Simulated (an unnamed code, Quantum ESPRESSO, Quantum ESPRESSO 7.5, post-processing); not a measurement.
## vacuum gap of 6.0 Å between two K(110) faces: ballistic transmission

How well does the junction conduct in the ballistic limit? It is: vacuum gap of 6.0 Å between two K(110) faces.

Main program and level: Quantum ESPRESSO 7.5; plane-wave DFT, PBE, GBRV ultrasoft pseudopotentials (cross-check by the unnamed code with PAW datasets).

Most raw output is cut from this account.

### Step 1. The structure

The cell holds 12 atoms: 12 K. Its edges and angles: a = 5.280 Å, b = 4.573 Å, c = 47.069 Å, α = 90.0°, β = 90.0°, γ = 54.7°. It derives from K. Regions: left lead, 6 atoms (6 K); right lead, 6 atoms (6 K). The structure is stacked along c, and the current runs across the ab planes.

### Step 2. Ground state

One periodic cell holds a stretch of lead, the junction and more lead; the atoms stay as built.

Input file scf.in:

```
&control
  prefix = 'scf'
  outdir = './out'
  pseudo_dir = './pseudo'
  calculation = 'scf'
  tprnfor = .true.
/
&system
  ibrav = 0
  nat = 12
  ntyp = 1
  ecutwfc = 40
  ecutrho = 200
  occupations = 'smearing'
  smearing = 'mv'
  degauss = 0.01
/
&electrons
  conv_thr = 1e-07
  mixing_beta = 0.25
  electron_maxstep = 120
  mixing_mode = 'local-TF'
/
ATOMIC_SPECIES
  K   39.0983  k_pbe_v1.4.uspp.F.UPF
CELL_PARAMETERS angstrom
  5.28000000000000 0.00000000000000 0.00000000000000
  2.64000000000000 3.73352380466497 0.00000000000000
  0.00000000000000 0.00000000000000 47.06876185131468
ATOMIC_POSITIONS crystal
  K   0.000000000000 0.000000000000 0.000000000000
  K   0.500000000000 0.000000000000 0.079320629178
  K   0.000000000000 0.000000000000 0.158641258356
  K   0.500000000000 0.000000000000 0.237961887533
  K   0.000000000000 0.000000000000 0.317282516711
  K   0.500000000000 0.000000000000 0.396603145889
  K   0.000000000000 0.000000000000 0.524076224933
  K   0.500000000000 0.000000000000 0.603396854111
  K   0.000000000000 0.000000000000 0.682717483289
  K   0.500000000000 0.000000000000 0.762038112467
  K   0.000000000000 0.000000000000 0.841358741644
  K   0.500000000000 0.000000000000 0.920679370822
K_POINTS automatic
  6 7 1 0 0 0
```

Launch:

```
OMP_NUM_THREADS=1 mpirun -n 4 pw.x -nk 2 -in scf.in > scf.out
```

Read from the output:

| Property | Result |
| --- | --- |
| free energy | -9304.1772 eV |
| Fermi energy | 1.583 eV |

The run needed 19 iterations to bring the estimated error under 1e-07 Ry; the largest force on any atom, held or free, is 0.05 eV/Å.

### Step 3. The open system

prefixt takes both regions from one run: the lead from 0 to bdl, the scattering region from bdl to bds (units of alat). ikind = 1 puts the same lead on both sides. The program's T_tot counts both spins in a run without spin; the tables below give T per spin.

Input file cond.in:

```
&inputcond
  outdir = './out'
  prefixt = 'scf'
  tran_file = 'cond.dat'
  bdl = 1.4142135625
  bds = 8.9145382292
  ikind = 1
  ewind = 4.0
  epsproj = 1e-05
  nz1 = 7
  energy0 = 0.4
  denergy = -0.4
/
21
  0.00000000 0.00000000 0.01562500
  0.00000000 0.12500000 0.03125000
  0.00000000 0.25000000 0.03125000
  0.00000000 0.37500000 0.03125000
  0.00000000 0.50000000 0.01562500
  0.12500000 0.00000000 0.06250000
  0.12500000 0.25000000 0.06250000
  0.12500000 0.37500000 0.06250000
  0.12500000 0.50000000 0.06250000
  0.25000000 0.00000000 0.06250000
  0.25000000 0.12500000 0.03125000
  0.25000000 0.37500000 0.06250000
  0.25000000 0.50000000 0.06250000
  0.25000000 0.62500000 0.03125000
  0.37500000 0.00000000 0.06250000
  0.37500000 0.12500000 0.06250000
  0.37500000 0.50000000 0.06250000
  0.37500000 0.62500000 0.06250000
  0.50000000 0.00000000 0.03125000
  0.50000000 0.12500000 0.06250000
  0.50000000 0.25000000 0.03125000
3
```

Launch:

```
OMP_NUM_THREADS=1 mpirun -n 4 pwcond.x -in cond.in > cond.out
```

Numbers from this step:

| Item | Value |
| --- | --- |
| lead channels at the Fermi level, one spin | 0.8594 |
| transmission at the Fermi level, one spin | 0.3594 |
| conductance | 0.3594 G₀ |

Per spin; mean over the k mesh across the current. Table of open channels, zone mean by energy, zero at the Fermi level:

```csv
energy (eV),"open channels, zone mean"
-0.400,0.672
0.000,0.859
0.400,0.984
```

Per spin; mean over the k mesh across the current. The transmission, zone mean by energy, zero at the Fermi level:

```csv
energy (eV),"transmission, zone mean"
-0.400,0.239
0.000,0.359
0.400,0.512
```

At 0.000 eV; k in fractions of b1, b2. Transmission by k point:

```csv
k1,k2,weight,t,channels
0,0,0.01562,0.7453,1
0,0.125,0.03125,0.7528,1
0,0.25,0.03125,0.6002,1
0,0.375,0.03125,0.2426,1
0,0.5,0.01562,0,0
0.125,0,0.0625,0.7544,1
0.125,0.25,0.0625,0.6829,1
0.125,0.375,0.0625,0.367,1
0.125,0.5,0.0625,0,0
0.25,0,0.0625,0.6661,1
0.25,0.125,0.03125,0.7203,1
0.25,0.375,0.0625,0.4371,1
0.25,0.5,0.0625,0.07754,1
0.25,0.625,0.03125,0,0
0.375,0,0.0625,0.372,1
0.375,0.125,0.0625,0.5442,1
0.375,0.5,0.0625,0.1008,1
0.375,0.625,0.0625,0,0
0.5,0,0.03125,0.01788,2
0.5,0.125,0.0625,0.2454,1
0.5,0.25,0.03125,0.2996,1
```

At no point does T exceed the number of channels.

### Step 4. Transmission with pwcond.x, with ewind = 2.0 and epsproj = 0.001

A sensitivity test on the input.

cond.w.in, as its differences from the input of step 3:

```diff
@@ -3,3 +3,3 @@
   prefixt = 'scf'
-  tran_file = 'cond.dat'
+  tran_file = 'cond.w.dat'
   bdl = 1.4142135625
@@ -7,4 +7,4 @@
   ikind = 1
-  ewind = 4.0
-  epsproj = 1e-05
+  ewind = 2.0
+  epsproj = 0.001
   nz1 = 7
```

Launch:

```
OMP_NUM_THREADS=1 mpirun -n 4 pwcond.x -in cond.w.in > cond.w.out
```

The changed values were drawn from a wide range, not chosen for quality; the comparison shows what they did here together.

Beside the run it was changed from:

```csv
quantity,this run,unchanged run,difference
"transmission at the Fermi level, one spin",0.3585,0.3594,-9.3e-4
"lead channels at the Fermi level, one spin",0.8281,0.8594,-0.031
```

Over all energies T moves by up to 0.017, at 0.4 eV.

The physical values in this table move by up to 3.6 %.

### Step 5. The open system, with bdl = 5.9736 Å in length

Another try, with an input changed as a hurried user might.

cond.bad.in, as its differences from the input of step 3:

```diff
@@ -3,4 +3,4 @@
   prefixt = 'scf'
-  tran_file = 'cond.dat'
-  bdl = 1.4142135625
+  tran_file = 'cond.bad.dat'
+  bdl = 1.1313636364
   bds = 8.9145382292
```

Launch:

```
OMP_NUM_THREADS=1 mpirun -n 4 pwcond.x -in cond.bad.in > cond.bad.out
```

The run ended with an error.

The fault put into the input: a lead boundary that cuts the period (inputcond.bdl = "5.9736 \u00c5 in length").

### Step 6. Cross-check with the unnamed code

As a check, the same structure is run in the unnamed code.

Level of this step: plane-wave DFT, PBE, unnamed-code PAW (unnamed code).

Input file input.yaml:

```yaml
crystal:
  lattice:
    - [5.28, 0.0, 0.0]
    - [2.64, 3.7335238047, 0.0]
    - [0.0, 0.0, 47.0687618513]
  atoms:
    - { symbol: K, position: [0.0, 0.0, 0.0] }
    - { symbol: K, position: [0.5, 0.0, 0.0793206292] }
    - { symbol: K, position: [0.0, 0.0, 0.1586412584] }
    - { symbol: K, position: [0.5, 0.0, 0.2379618875] }
    - { symbol: K, position: [0.0, 0.0, 0.3172825167] }
    - { symbol: K, position: [0.5, 0.0, 0.3966031459] }
    - { symbol: K, position: [0.0, 0.0, 0.5240762249] }
    - { symbol: K, position: [0.5, 0.0, 0.6033968541] }
    - { symbol: K, position: [0.0, 0.0, 0.6827174833] }
    - { symbol: K, position: [0.5, 0.0, 0.7620381125] }
    - { symbol: K, position: [0.0, 0.0, 0.8413587416] }
    - { symbol: K, position: [0.5, 0.0, 0.9206793708] }
kpoints:
  mp_grid: { grid: [6, 7, 1] }
hamiltonian:
  xc: pbe
scf:
  occupations: { method: fermi_dirac, width: 0.1 }
  convergence: { dr2_threshold: 1.0e-08 }
output:
  transmission: { leads: [[0, 2]], e_range: [-0.4, 0.4], de: 0.4, kmesh: [8, 8] }
  write_potential: true
  write_density: true
  volumetric_format: npy
```

Launch:

```
dft run input.yaml --threads 4 --pin off --max-ram 8192MiB --backend cpu --events-out ev --progress --plain --runs-dir out
```

Wall time 2.9 min (4 threads); peak memory 2.1 GiB; 11 min of CPU time.

Numbers from this step:

```
free energy                                  : -18453.3998 eV
energy at zero smearing                      : -18453.2463 eV
smearing term TS                             : 0.3069 eV
Fermi energy                                 : 1.556 eV
symmetry operations                          : 4
transmission at the Fermi level, one spin    : 0.3586
step of the lead's Hamiltonian over a period : 3.7 meV
```

Per spin; mean over the k mesh across the current. The transmission, zone mean by energy, zero at the Fermi level:

```csv
energy (eV),"transmission, zone mean"
-0.400,0.237
0.000,0.359
0.400,0.508
```

Per spin; mean over the k mesh across the current. Table of open channels, zone mean by energy, zero at the Fermi level:

```csv
energy (eV),"open channels, zone mean"
-0.400,0.672
0.000,0.859
0.400,1.05
```

The unnamed code finds T = 0.359 against pwcond's 0.359.

### Step 7. All levels side by side

All levels:

```csv
step,T at the Fermi level (per spin),conductance (G0),r.m.s. T(E) from the first,CPU time of the step (s),peak memory (GiB)
unnamed code,0.3586,-,0,659.6,2.12
pwcond,0.3594,0.3594,0.002562,-,-
"pwcond, changed setting",0.3585,0.3585,0.007455,-,-
```

Per spin; mean over the k mesh across the current. The transmission, zone mean by energy, zero at the Fermi level:

```csv
energy (eV),unnamed code,pwcond,"pwcond, changed setting"
-0.400,0.237,0.239,0.239
0.000,0.359,0.359,0.358
0.400,0.508,0.512,0.495
```

### Step 8. By hand

The Landauer sum over the mesh, Σ w T = 0.0625 × 0.754 + 0.0625 × 0.683 + 0.0625 × 0.666 + … = 0.3594.

G = 0.359 × 77.48 µS = 27.8 µS a cell. Times the area of 19.713 Å², the resistance-area product is A/G = 7.08 fΩ m², the leads' contact resistance included.

Free electrons at 1 an atom (2 atoms in 147.2 Å³) have k_F = 0.738 1/Å and offer A k_F²/4π = 0.85 channels per spin; the lead has 0.86 on this mesh.

### Step 9. Results

- conductance from T at the Fermi level, a cell (G₀ = 2e²/h): 0.359 G₀
- conductance per area: 141 S/μm²
- lead channels per spin: 0.86
- the same conductance by the unnamed code: 0.359 G₀

What this shows: The junction conducts 0.359 G₀ a cell at the Fermi level (PBE, GBRV ultrasoft). At the Fermi level the junction passes 42 % of what the leads offer. At the Fermi level pwcond and the unnamed code differ by 0.23 %, a close match. The mean rests on 21 distinct points, the heaviest weighing 0.06, and the mesh was not tested, so even the second digit is unsure. Over -0.4 to 0.4 eV, T lies between 0.24 and 0.51 per spin. The geometry is as built, not relaxed, and the leads are short. Semilocal functionals lack the image potential in a vacuum gap.

[Logs are printed without paths, hosts, clocks, repeated set-up lines and the standing remarks that a program may print on its own settings, such as how far it seeks lower states.]

[Hosts, paths, dates, database ids (printed as entryN), source tags and the programs' standing remarks are cut or masked in the printed files.]

[Maps of the electrostatic potential energy from the unnamed code leave out the sawtooth potential of an applied field or a dipole correction, so their vacuum need not be flat; planar profiles and work functions include it.]
